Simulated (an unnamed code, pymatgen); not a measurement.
# Powder indexing, worked

A single-phase powder gives the lines below with neutrons of λ = 1.225 Å. It contains Ti, S and Mg.

Calculated pattern (pymatgen): kinematic powder neutron diffraction, constant wavelength, bound coherent scattering lengths of natural elements, Lorentz factor 1/(sin² θ cos θ), nuclear scattering alone, isotropic B of 0.43 Å² (Ti), 0.37 Å² (S) and 0.51 Å² (Mg). In this Laue class inequivalent planes fall at the same angle; a line is named by one strong member, which may differ between radiations. Listed are all lines between 5° and 50°.

2θ in degrees (relative intensity): 14.752 (4.1), 15.341 (19), 17.223 (100), 24.079 (9.3), 24.818 (44), 28.355 (56), 28.675 (38), 29.306 (0.5), 29.757 (5.3), 30.966 (10), 34.852 (5.0), 37.533 (1.3), 38.279 (34), 38.636 (41), 39.013 (1.0), 39.605 (7.1), 42.358 (3.1), 42.809 (30), 44.142 (17), 45.306 (16), 45.734 (0.4), 46.371 (20), 47.210 (2.1), 49.312 (12)

Q: What are the crystal system, the lattice parameters and the possible space groups?

The lines index on hexagonal axes, where 1/d² = 4(h² + hk + k²)/(3a²) + l²/c². Least squares over the listed lines gives 4/(3a²) = 0.038657 and 1/c² = 0.005277 Å⁻².

| 2θ (°) | 1/d² obs | hkl | 1/d² calc |
| --- | --- | --- | --- |
| 14.752 | 0.04393 | 101 | 0.04393 |
| 15.341 | 0.04749 | 003 | 0.04749 |
| 17.223 | 0.05976 | 012 | 0.05976 |
| 24.079 | 0.11597 | 110 | 0.11597 |
| 24.818 | 0.12309 | 104 | 0.12308 |
| 28.355 | 0.15990 | 021 | 0.15991 |
| 28.675 | 0.16346 | 113 | 0.16346 |
| 29.306 | 0.17057 | 015 | 0.17057 |
| 29.757 | 0.17574 | 202 | 0.17574 |
| 30.966 | 0.18996 | 006 | 0.18996 |
| 34.852 | 0.23906 | 024 | 0.23905 |
| 37.533 | 0.27588 | 211 | 0.27588 |
| 38.279 | 0.28654 | 205 | 0.28654 |
| 38.636 | 0.29171 | 122 | 0.29171 |
| 39.013 | 0.29721 | 107 | 0.29721 |
| 39.605 | 0.30593 | 116 | 0.30593 |
| 42.358 | 0.34792 | 300 | 0.34792 |
| 42.809 | 0.35502 | 214 | 0.35503 |
| 44.142 | 0.37636 | 018 | 0.37636 |
| 45.306 | 0.39541 | 303 | 0.39541 |
| 45.734 | 0.40251 | 125 | 0.40252 |
| 46.371 | 0.41318 | 027 | 0.41318 |
| 47.210 | 0.42740 | 009 | 0.42740 |
| 49.312 | 0.46389 | 220 | 0.46389 |

Cell: a = 5.8729 Å, c = 13.7665 Å; volume 411.2 Å³.

All indices obey -h+k+l=3n, so the lattice is rhombohedrally centred (R). The space group sets no further condition on zones or rows. Absences alone leave R3, R-3, R32, R3m and R-3m; intensities must choose among them.

The lines alone don't give the cell's content. In the model, 3 formula units of Mg3Ti2S2 fill the cell, 19.6 Å³ a site, density 2.82 g/cm³.

The pattern was computed from this structure, Mg3Ti2S2, R-3m (no. 166):

| site | atom | x | y | z |
| --- | --- | --- | --- | --- |
| 3a | Ti | 0 | 0 | 0 |
| 3b | Ti | 1/3 | 2/3 | 1/6 |
| 6c | S | 1/3 | 2/3 | 0.3375 |
| 9d | Mg | 5/6 | 1/6 | 1/6 |

A made-up structure: cell and coordinates come from a r2SCAN relaxation of a made-up starting structure.

Run times and hardware (Mg3Ti2S2), all on 4 threads of AMD EPYC 9R14 (Zen 4), shared host:

| program | run | level | atoms | k-mesh | cutoff | wall time |
| --- | --- | --- | --- | --- | --- | --- |
| pymatgen | neutron powder pattern | – | – | – | – | 1.3 s |
| unnamed code | cell relaxation | r2SCAN | 7 | 6×6×6 | 500 eV | 34 s |

[A formula made up here can match a known compound.]
